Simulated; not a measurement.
# Phonon-limited resistivity of YbP (Fm-3m), part 2 of 3

Question: is the lattice of YbP (Fm-3m) stable, and if so, what are its coupling constant and resistivity?

DFT PBEsol, scalar-relativistic, plane waves, PAW.

So far. Step 2 (Relaxing cell and atoms): The largest force is now zero by symmetry and the largest stress component 0.029 GPa, small enough for phonons. The relaxed cell has a = 5.516 Å (conventional setting).

## 3. Phonons by linear response: q 2×2×2, k 6×6×6

Before any scattering is computed, the phonons show whether the structure is a minimum.

File input.yaml:

```yaml
crystal:
  lattice:
    - [0.0, 2.7580056337, 2.7580056337]
    - [2.7580056337, 0.0, 2.7580056337]
    - [2.7580056337, 2.7580056337, 0.0]
  atoms:
    - { symbol: Yb, position: [0.5, 0.5, 0.5] }
    - { symbol: P, position: [0.0, 0.0, 0.0] }
kpoints:
  mp_grid: { grid: [6, 6, 6] }
hamiltonian:
  xc: pbesol
scf:
  occupations: { method: methfessel_paxton, width: 0.2 }
output:
  eigenvalues: true
phonons:
  method: dfpt
  qmesh: [2, 2, 2]
  temperatures: { t_max: 1000, t_step: 50 }
  qpath:
    path:
      - [[0.0, 0.0, 0.0], [0.5, 0.0, 0.5], [0.625, 0.25, 0.625]]
      - [[0.375, 0.375, 0.75], [0.0, 0.0, 0.0], [0.5, 0.5, 0.5], [0.5, 0.25, 0.75], [0.5, 0.0, 0.5]]
    npoints: 10
```

Launch:

```
> dft run input.yaml --threads 4 --pin off --max-ram 10240MiB --backend cpu --events-out ev --progress --plain --runs-dir out
```

Numbers of over 12 decimals in the logs are rounded to 6 here.

The program printed:

```text
[...]
Crystal: 2 atoms, lattice volume = 41.958 Å³
Basis set: ecut = 420 eV, 869 PW (Γ), exchange–correlation on 54×54×54 points (8 copies of the dense FFT grid, shifted against one another)
Bands: 19, of which v1, the nominal top of the filled ones, is band 15 counted from 1 (14 counted from 0)
Symmetry: 48 space group operations
k-points: 16 of 216
[...]
SCF iter   1: F=—  HF=-14420.434821 eV  |F-HF|=—  |Δ(HF+E_count)|=         —  Δρ=1.74e-1  dr2=1.25e1  ethr=3.10e-3  ⟨swp⟩=5.6  Hψ=1451  notcnv=0
[...]
SCF iter  14: F=-14419.028592 eV  HF=-14419.028592 eV  |F-HF|=3.64e-12  |Δ(HF+E_count)|=    0.00e0  S|Δr|=    0.00e0  Δρ=3.22e-8  dr2=3.35e-13  ethr=1.00e-12  ⟨swp⟩=6.2  Hψ=1442  notcnv=0
SCF 1 converged in 14 iterations: F = -14419.028592 eV  dr2 = 3.35e-13
[...]
phonons: the bands overlap, so this run is a metal and interpolates without the dipole-dipole term. If the crystal is really an insulator or semiconductor, its LO-TO splitting is missing
NSCF: frozen V_eff on 16 k-points
WARN: eigensolver did not converge in 2 slots of this pass, the one above among them; of largest residual over every band (k=2): 1 band(s) unlocked (lowest unlocked band 18, counted from 0; max residual 2.18e-3 eV among the unlocked bands, 2.18e-3 eV over every band); of lowest unlocked band (k=2): band 18
[...]
DFPT response loops at q = (0, 0, 0) (fractional): preconditioner auto → Kerker (q_TF=auto, 2.565 Å⁻¹) (partly filled bands, converged f_vac=0.000); β = 1.00, the filter's whole step (`scf.mixing.beta` (0.50) is not read by the response loops under this deck's `scf.mixing.preconditioner`; to damp them name `kerker` or `kerker_dos`, under which they read `scf.mixing.beta`, and type it under 1.00, their step now; both keys bind the ground state too); Broyden in place of MSR1
[...]
SCF converged after 14 iterations
Stability not checked: this state was not tested for a lower state beside it, because cold or Methfessel-Paxton smearing, or corrected tetrahedra, fill the levels in a way that the test cannot read (fill_not_monotonic; see scf.lower_state_search)
Free energy (F): -14419.028592 eV
[...]
Internal energy: -14419.130504 eV  (E = F + TS)
E sigma→0 (E₀):  -14419.054070 eV
Entropy (-TS):   0.101912 eV (50.956 meV/atom)
Fermi energy:    11.585674 eV
[...]
--- Band table (eV; the first three rows and the last of 16) ---
  k-point 0: bands = [... 11 lower, 11.3689, 13.1198, 13.1198, 13.1198, 14.3271, 14.3271, 14.3271, 15.2996]
  k-point 1: bands = [... 11 lower, 11.3697, 11.7490, 12.1215, 12.1215, 14.8359, 14.9539, 14.9539, 16.8656]
  k-point 2: bands = [... 11 lower, 11.3713, 11.4002, 11.4054, 11.4054, 15.4758, 16.4098, 16.4098, 19.4447]
  k-point 15: bands = [... 11 lower, 11.3038, 11.3262, 11.4081, 11.5193, 14.3862, 16.4994, 17.4725, 18.6179]
--- Phonons (Γ-DFPT): 2 representative perturbations + reference (Σ response iterations 6) ---
  ASR residual: 3.131e-5 → 0.000e0 eV/Å²; symmetrization residual: 1.091e-6 eV/Å²
  ASR residual per site (eV/Å²): 3.13e-5 4.17e-6
  Γ frequencies (cm⁻¹): 0.00 0.00 0.00 253.29 253.29 253.29
--- Phonons (arbitrary-q DFPT): 3 irreducible q on the 2×2×2 mesh ---
  q = [0.0000, 0.0000, 0.0000] (star 1, of the zone-centre solve; hermiticity 3.52e-7, symmetrization 4.60e-12): -0.00 0.00 0.00 253.29 253.29 253.29
  q = [0.0000, 0.0000, -0.5000] (star 4, 2 solved perturbations on 68 of 216 k-point pairs; hermiticity 1.60e-13, symmetrization 4.37e-12): 105.93 105.93 133.19 232.97 232.97 251.24
  q = [0.0000, -0.5000, -0.5000] (star 3, 4 solved perturbations in 152 linear systems a pass and spin channel, the states on 46 of 216 k-point pairs; hermiticity 8.05e-7, symmetrization 4.87e-13): 77.05 77.05 106.64 256.88 256.88 270.99
  sum rule: each row above includes the acoustic sum rule's correction from the zone centre's row sums; it moved no ω² by more than (0.22 cm⁻¹)²
  mesh force constants: q→R imaginary residual 3.74e-17; ASR residual 3.131e-5 → 0.000e0 eV/Å²; symmetrization residual 1.776e-15 eV/Å²
  interpolated dispersion: 62 rows × 6 modes
  density of states and harmonic sums: on the 20×20×20 q-mesh, interpolated from the force constants of a 2×2×2 supercell (no non-analytic term)
  largest difference from the sums on the solved wave vectors: F 8.58e-2 eV, S 1.18e-4 and C_V 3.23e-5 eV/K
  zero-point energy: 0.064101 eV/cell   skipped modes (ω ≤ 0): 3   left out of the sums: 6.25e-5 of the cell's modes: C_V's classical limit lies that fraction below 3 k_B per atom; for a crystal, a wire or a layer, F and S can be off by more, and a phonons.interpolated_qmesh denser along its periods is the remedy for the sampling
```

The job ended after 12 s (4 threads of Arm Neoverse V1, shared host; peak memory 0.48 GiB; 42 s of CPU time).

Reading the cycles: dr2 is the Hartree energy of the density residual (eV), the measure of convergence; HF is the Harris–Foulkes estimate of the energy, which meets the free energy F at convergence.

Numbers from this step:

```
zero point energy                                                              : 0.06410 eV/cell
share of imaginary modes in the plain interpolation between solved wavevectors : 0
highest frequency, solved or plainly interpolated                              : 271 cm⁻¹
Debye temperature (second moment)                                              : 352 K
```

Solved on the 2×2×2 mesh alone; all other wavevectors are interpolated. The phonon branches at the labelled points (cm⁻¹):

```csv
point,branch 1,branch 2,branch 3,branch 4,branch 5,branch 6
Γ,0,0,0,253,253,253
halfway,56,56,112,247,253,253
X,77,77,107,257,257,271
halfway,82,86,105,254,256,269
U,93,100,104,248,253,265
jump to K,93,100,104,248,253,265
halfway,62,91,110,238,248,253
Γ,0,0,0,253,253,253
halfway,72,72,92,244,244,253
L,106,106,133,233,233,251
halfway,100,101,121,238,249,256
W,94,94,113,241,262,262
halfway,83,96,103,250,258,268
X,77,77,107,257,257,271
```

The phonon branches as a text plot (rows in cm⁻¹):

```
    265 |         **********                             ********
    254 |************************************************   *****
    243 |   ****          **********       ****     **********
    231 |                    ***               *******
    220 |
    209 |
    198 |
    186 |
    175 |
    164 |
    152 |
    141 |
    130 |                                      *******
    119 |       **         *****              *       *****
    107 |      *  ******* * *** *            *  ******     ******
     96 |    **         ****   ***          * **     *********
     85 |   *          **   ***              *              ****
     73 |        ******        * ***       **                  **
     62 |  *    *               * **      **
     51 |    ***                 *  *     *
     40 |   *                     ***    *
     28 | **                        **   *
     17 | *                          *  *
      6 |*                            **
         Γ           X  U|K            Γ         L        W     X
```

Lowest modes at the softest wavevector of the mesh. Modes at q = (0.500, 0.000, 0.500), with each element's share of the kinetic energy:

| mode | frequency (cm⁻¹) | Yb % | P % |
| --- | --- | --- | --- |
| 1 | 77.1 | 89 | 11 |
| 2 | 77.1 | 89 | 11 |
| 3 | 106.6 | 93 | 7 |
| 4 | 256.9 | 11 | 89 |
| 5 | 256.9 | 11 | 89 |
| 6 | 271.0 | 7 | 93 |

Displacements in mode 2 (77.1 cm⁻¹), the largest set to 1, in the home cell:
```
Yb1  0.00  0.00 -1.00
P2   0.00  0.00  0.83
```

Displacements in mode 6 (271.0 cm⁻¹), the largest set to 1, in the home cell:
```
Yb1  0.00 -0.11  0.00
P2   0.00  1.00  0.00
```

Among the solved wavevectors the lowest mode, translations apart, is 77.1 cm⁻¹, so these are real on this k mesh.

## 4. Electron–phonon run: q 2×2×2, k 6×6×6, scattering 8×8×8

A first run on coarse meshes.

input.yaml: that of step 3 with these lines changed.

```diff
@@ -25 +25,6 @@
     npoints: 10
+  electrical_resistivity:
+    mesh: [8, 8, 8]
+    temperatures: [20.0, 50.0, 80.0, 100.0, 150.0, 200.0, 273.0, 300.0, 400.0, 500.0, 600.0, 800.0]
+  superconductivity: { mesh: [8, 8, 8], eliashberg_equations: false }
+  electron_occupations: "off"
```

The program printed:

```text
[...]
Crystal: 2 atoms, lattice volume = 41.958 Å³
Basis set: ecut = 420 eV, 869 PW (Γ), exchange–correlation on 54×54×54 points (8 copies of the dense FFT grid, shifted against one another)
Bands: 19, of which v1, the nominal top of the filled ones, is band 15 counted from 1 (14 counted from 0)
Symmetry: 48 space group operations
k-points: 16 of 216
[...]
SCF iter   1: F=—  HF=-14420.434821 eV  |F-HF|=—  |Δ(HF+E_count)|=         —  Δρ=1.74e-1  dr2=1.25e1  ethr=3.10e-3  ⟨swp⟩=5.6  Hψ=1451  notcnv=0
[...]
SCF iter  14: F=-14419.028592 eV  HF=-14419.028592 eV  |F-HF|=3.64e-12  |Δ(HF+E_count)|=    0.00e0  S|Δr|=    0.00e0  Δρ=3.22e-8  dr2=3.35e-13  ethr=1.00e-12  ⟨swp⟩=6.2  Hψ=1442  notcnv=0
SCF 1 converged in 14 iterations: F = -14419.028592 eV  dr2 = 3.35e-13
[...]
SCF iter   1: F=—  HF=-14420.434821 eV  |F-HF|=—  |Δ(HF+E_count)|=         —  Δρ=1.74e-1  dr2=1.25e1  ethr=3.10e-3  ⟨swp⟩=5.6  Hψ=1451  notcnv=0
[...]
SCF iter  14: F=-14419.028592 eV  HF=-14419.028592 eV  |F-HF|=1.09e-11  |Δ(HF+E_count)|=  7.28e-12  S|Δr|=    0.00e0  Δρ=3.22e-8  dr2=3.33e-13  ethr=1.00e-12  ⟨swp⟩=3.2  Hψ=761  notcnv=0
SCF 2 converged in 14 iterations: F = -14419.028592 eV  dr2 = 3.33e-13
[...]
SCF converged after 14 iterations
[...]
Free energy (F): -14419.028592 eV
[...]
Internal energy: -14419.130504 eV  (E = F + TS)
E sigma→0 (E₀):  -14419.054070 eV
Entropy (-TS):   0.101912 eV (50.956 meV/atom)
Fermi energy:    11.585674 eV
[...]
--- Band table (eV; the first three rows and the last of 16) ---
  k-point 0: bands = [... 11 lower, 11.3689, 13.1198, 13.1198, 13.1198, 14.3271, 14.3271, 14.3271, 15.2996]
  k-point 1: bands = [... 11 lower, 11.3697, 11.7490, 12.1215, 12.1215, 14.8359, 14.9539, 14.9539, 16.8656]
  k-point 2: bands = [... 11 lower, 11.3713, 11.4002, 11.4054, 11.4054, 15.4758, 16.4098, 16.4098, 19.4447]
  k-point 15: bands = [... 11 lower, 11.3038, 11.3262, 11.4081, 11.5193, 14.3862, 16.4994, 17.4725, 18.6179]
[...]
ASR residual: 2.584e-5 → 0.000e0 eV/Å²; symmetrization residual: 1.371e-7 eV/Å²
  ASR residual per site (eV/Å²): 2.58e-5 4.25e-6
  Γ frequencies (cm⁻¹): 0.00 0.00 0.00 253.29 253.29 253.29
--- Phonons (arbitrary-q DFPT): 3 irreducible q on the 2×2×2 mesh ---
[...]
interpolated dispersion: 62 rows × 6 modes
[...]
--- Electrical resistivity: potentials and phonons of a 2×2×2 supercell ---
  scattering by harmonic phonons alone, with no dipole-dipole term; scattering by other electrons, impurities, surfaces and spin disorder is left out, and so is spin–orbit coupling
  the resistivity is that of a variational response, whose dependence on the energy is improved iteratively
  at the Fermi level of each mesh (of a tensor a third of its trace):
           mesh   spin    states/(eV spin)  plasma energy (eV)         λ      λ_tr    ħω_log (meV)
          8×8×8                     1.6126              3.7609    0.1093    0.1425          19.770
          4×4×4                     1.3653              2.8046    0.1101    0.1498          21.244
  resistivity on the deck's mesh, µΩ·cm:
     T (K)       trace/3  mesh converged            xx            yy            zz    lowest order   relaxation time
     20.00     1.3723e-2              no     1.3723e-2     1.3723e-2     1.3723e-2       2.3877e-2         2.0578e-2
     50.00     3.4923e-1              no     3.4923e-1     3.4923e-1     3.4923e-1       4.7219e-1         3.8792e-1
     80.00      1.1229e0              no      1.1229e0      1.1229e0      1.1229e0        1.4364e0          1.1585e0
    100.00      1.8270e0              no      1.8270e0      1.8270e0      1.8270e0        2.2729e0          1.8480e0
    150.00      3.8473e0              no      3.8473e0      3.8473e0      3.8473e0        4.5755e0          3.8166e0
    200.00      5.9007e0              no      5.9007e0      5.9007e0      5.9007e0        6.9018e0          5.8200e0
    273.00      8.8119e0              no      8.8119e0      8.8119e0      8.8119e0        1.0234e1          8.6674e0
    300.00      9.8722e0              no      9.8722e0      9.8722e0      9.8722e0        1.1453e1          9.7058e0
    400.00      1.3786e1              no      1.3786e1      1.3786e1      1.3786e1        1.5965e1          1.3538e1
    500.00      1.7752e1              no      1.7752e1      1.7752e1      1.7752e1        2.0533e1          1.7416e1
    600.00      2.1831e1              no      2.1831e1      2.1831e1      2.1831e1        2.5210e1          2.1398e1
    800.00      3.0443e1              no      3.0443e1      3.0443e1      3.0443e1        3.5064e1          2.9781e1
  mean free path at 20 K (of a tensor a third of its trace): 8381 nm by what each carries, 7325 by the Fermi surface alone
  Hall coefficient in a weak field at 20 K (a third of the trace): 2.290e-10 m³/C (how far it moves between the two finest meshes is not known); by each state's relaxation time: 2.508e-10 m³/C; by a constant relaxation time: 2.127e-10 m³/C
[...]
the resistivity times a path that all electrons share, by the Fermi surface of the deck's mesh alone (a third of the trace): 1.005e-15 Ω·m²
  not converged in the mesh (λ_tr; the resistivity at 20 K by 32.77 %; the resistivity at 50 K by 52.76 %; the resistivity at 80 K by 58.48 %; the resistivity at 100 K by 61.79 %; the resistivity at 150 K by 66.07 %; the resistivity at 200 K by 67.13 %; the resistivity at 273 K by 66.82 %; the resistivity at 300 K by 66.49 %; the resistivity at 400 K by 65.00 %; the resistivity at 500 K by 63.61 %; the resistivity at [...]
  vibrations of 8 cells: unjudged by the run; compare a larger repeat
  the changes of the potential over all sites missed a rigid shift's by 0.00 % (the site terms' by 0.00 %)
  between the force constants' wavevectors the phonons are obtained by Fourier interpolation alone: phonons.electron_occupations is off
--- Superconductivity: potentials and phonons of a 2×2×2 supercell ---
  pairing by harmonic phonons, in the closed forms alone; spin fluctuations are left out, and so is spin–orbit coupling
           mesh         λ    ħω_log (meV)  μ* declared at (meV)
          8×8×8    0.1093          19.770               24.603
          4×4×4    0.1101          21.244               25.449
  λ by the species' shares of the modes' patterns: Yb 0.0468, P 0.0625
  transition temperature on the deck's mesh (K), isotropic and anisotropic, restricted to the Fermi surface (FSR) and over the full bandwidth (FBW), and the last with the density of states resolved in a narrower window:
        μ*   McMillan   Allen–Dynes      iso. FSR      iso. FBW    aniso. FSR    aniso. FBW  narrow window
      0.08      0.000         0.000             -             -             -             -              -
      0.10      0.000         0.000             -             -             -             -              -
      0.12          -             -             -             -             -             -              -
      0.13          -             -             -             -             -             -              -
      0.14          -             -             -             -             -             -              -
      0.16          -             -             -             -             -             -              -
      0.20          -             -             -             -             -             -              -
  not judged without the Eliashberg equations: between neighbouring meshes, the two finest first, λ moves by 0.75 %
  vibrations of 8 cells: unjudged by the run; compare a larger repeat
[...]
```

Elapsed: 51 s, on 4 threads; peak memory 0.71 GiB.

Numbers from this step:

- resistivity at 300 K: 9.872 μΩ cm
- coupling constant λ: 0.1093
- density of states at the Fermi level: 1.613 states/eV a spin and cell
- log mean phonon energy ħω_log: 19.77 meV
- transport coupling constant λ_tr: 0.1425, 0.1425, 0.1425 (xx, yy, zz)
- Drude plasma energy: 3.761, 3.761, 3.761 eV (xx, yy, zz)
- resistivity times mean free path: 10.05, 10.05, 10.05 × 10⁻¹⁶ Ω m² (xx, yy, zz)
- second-moment phonon energy ħω₂: 24.60 meV
- coupling λ by branch: 0.0175, 0.0147, 0.0142, 0.0258, 0.0203, 0.0168 (branches by rank of frequency)

The Eliashberg function α²F has structure finer than the step of the table below, so its rows give means over 1 meV, whole bins alone (the curve runs from 0.131 to 33.5 meV). Peaks (meV: height): α²F 31.4: 0.618; α²F tr 31.4: 0.927.

Table of Eliashberg function α²F by phonon energy; means over each step:

| phonon energy (meV) | α²F | α²F tr |
| --- | --- | --- |
| 2 | 4.0e-5 | 0 |
| 3 | 2.1e-4 | 9.8e-5 |
| 4 | 9.6e-4 | 4.4e-4 |
| 5 | 0.00270 | 0.00157 |
| 6 | 0.00358 | 0.00258 |
| 7 | 0.00565 | 0.00493 |
| 8 | 0.00773 | 0.00725 |
| 9 | 0.0143 | 0.0130 |
| 10 | 0.0275 | 0.0239 |
| 11 | 0.0402 | 0.0408 |
| 12 | 0.0445 | 0.0552 |
| 13 | 0.0343 | 0.0455 |
| 14 | 0.0412 | 0.0582 |
| 15 | 0.0352 | 0.0619 |
| 16 | 0.00562 | 0.0110 |
| 17 | 2.5e-5 | 4.2e-5 |
| 18 | 0 | 0 |
| 19 | 0 | 0 |
| 20 | 0 | 0 |
| 21 | 0 | 0 |
| 22 | 0 | 0 |
| 23 | 0 | 0 |
| 24 | 0 | 0 |
| 25 | 0 | 0 |
| 26 | 0 | 0 |
| 27 | 0 | 0 |
| 28 | 0 | 0 |
| 29 | 0.0602 | 0.0952 |
| 30 | 0.284 | 0.412 |
| 31 | 0.384 | 0.524 |
| 32 | 0.211 | 0.292 |

Some states were left unconverged by the eigensolver. By its own test the run is not converged in the mesh. λ = 0.109 and 9.87 μΩ cm at 300 K. The run's own test puts 66 % between its two finest meshes on the component of the resistivity at 300 K that moves most, so it is not converged.

## 5. Coupling and resistivity: q 2×2×2, k 8×8×8, scattering 12×12×12

The next rung changes the k mesh of the density and its response; the scattering mesh, which samples the Fermi surface.

input.yaml, the sections that differ from step 4:

```yaml
kpoints:
  mp_grid: { grid: [8, 8, 8] }
phonons:
  method: dfpt
  qmesh: [2, 2, 2]
  temperatures: { t_max: 1000, t_step: 50 }
  qpath:
    path:
      - [[0.0, 0.0, 0.0], [0.5, 0.0, 0.5], [0.625, 0.25, 0.625]]
      - [[0.375, 0.375, 0.75], [0.0, 0.0, 0.0], [0.5, 0.5, 0.5], [0.5, 0.25, 0.75], [0.5, 0.0, 0.5]]
    npoints: 10
  electrical_resistivity:
    mesh: [12, 12, 12]
    temperatures: [20.0, 50.0, 80.0, 100.0, 150.0, 200.0, 273.0, 300.0, 400.0, 500.0, 600.0, 800.0]
  superconductivity: { mesh: [12, 12, 12] }
# crystal, hamiltonian, scf, output: as in step 4
```

The program printed:

```text
[...]
Crystal: 2 atoms, lattice volume = 41.958 Å³
Basis set: ecut = 420 eV, 869 PW (Γ), exchange–correlation on 54×54×54 points (8 copies of the dense FFT grid, shifted against one another)
Bands: 19, of which v1, the nominal top of the filled ones, is band 15 counted from 1 (14 counted from 0)
Symmetry: 48 space group operations
k-points: 29 of 512
[...]
not converged in the mesh (λ): between neighbouring meshes, the two finest first, λ moves by 19.89 % and 2.28 % and the anisotropic transition temperature over the full bandwidth at μ* = 0.13 by nothing (neither mesh has one) and nothing (neither mesh has one); converged means that the two finest part by at most 2.00 % and 5.00 %
  vibrations of 8 cells: unjudged by the run; compare a larger repeat
[...]
[key lines of the parts left out:]
SCF converged after 13 iterations
Free energy (F): -14419.019538 eV
Fermi energy:    11.559682 eV
```

Wall time 1.9 min (4 threads); peak memory 1.9 GiB.

This step gave:

```yaml
zero_point_energy: 0.06370 eV/cell
highest_frequency_solved_or_plainly_interpolated: 268.8 cm⁻¹
debye_temperature_second_moment: 350 K
resistivity_at_300_k: 9.647 μΩ cm
coupling_constant_lambda: 0.1447
density_of_states_at_the_fermi_level: 1.61 states/eV a spin and cell
log_mean_phonon_energy_omega_log: 20.28 meV
transport_coupling_constant_lambda_tr: 0.1713, 0.1713, 0.1713 (xx, yy, zz)
drude_plasma_energy: 4.22, 4.22, 4.22 eV (xx, yy, zz)
resistivity_times_mean_free_path: 8.605, 8.605, 8.605 × 10⁻¹⁶ Ω m² (xx, yy, zz)
second_moment_phonon_energy_omega: 24.98 meV
coupling_lambda_by_branch: 0.0216, 0.0184, 0.0165, 0.038, 0.0281, 0.0221 (branches by rank of frequency)
```

Some states were left unconverged by the eigensolver. By its own test the run is not converged in the mesh. λ = 0.145 and 9.65 μΩ cm at 300 K, against 0.109 and 9.87 in the run with q 2×2×2, k 6×6×6, scattering 8×8×8 (+32.4 % and -2.3 %). N(E_F) moves by -0.2 % and the coupling-weighted phonon energy by +1.5 %; λ goes as N/ω², which would give -3.2 % if the matrix elements stayed. The run's own test puts 18 % between its two finest meshes on the component of the resistivity at 300 K that moves most, more than that change. By the run's own test λ moves by 20 % between its two finest scattering meshes.

(Continued in part 3 of 3.)

[Logs are printed without paths, hosts, clocks, repeated set-up lines and the standing remarks that a program may print on its own settings, such as how far it seeks lower states.]

[Hosts, paths, dates, database ids (printed as entryN), source tags and the programs' standing remarks are cut or masked in the printed files.]
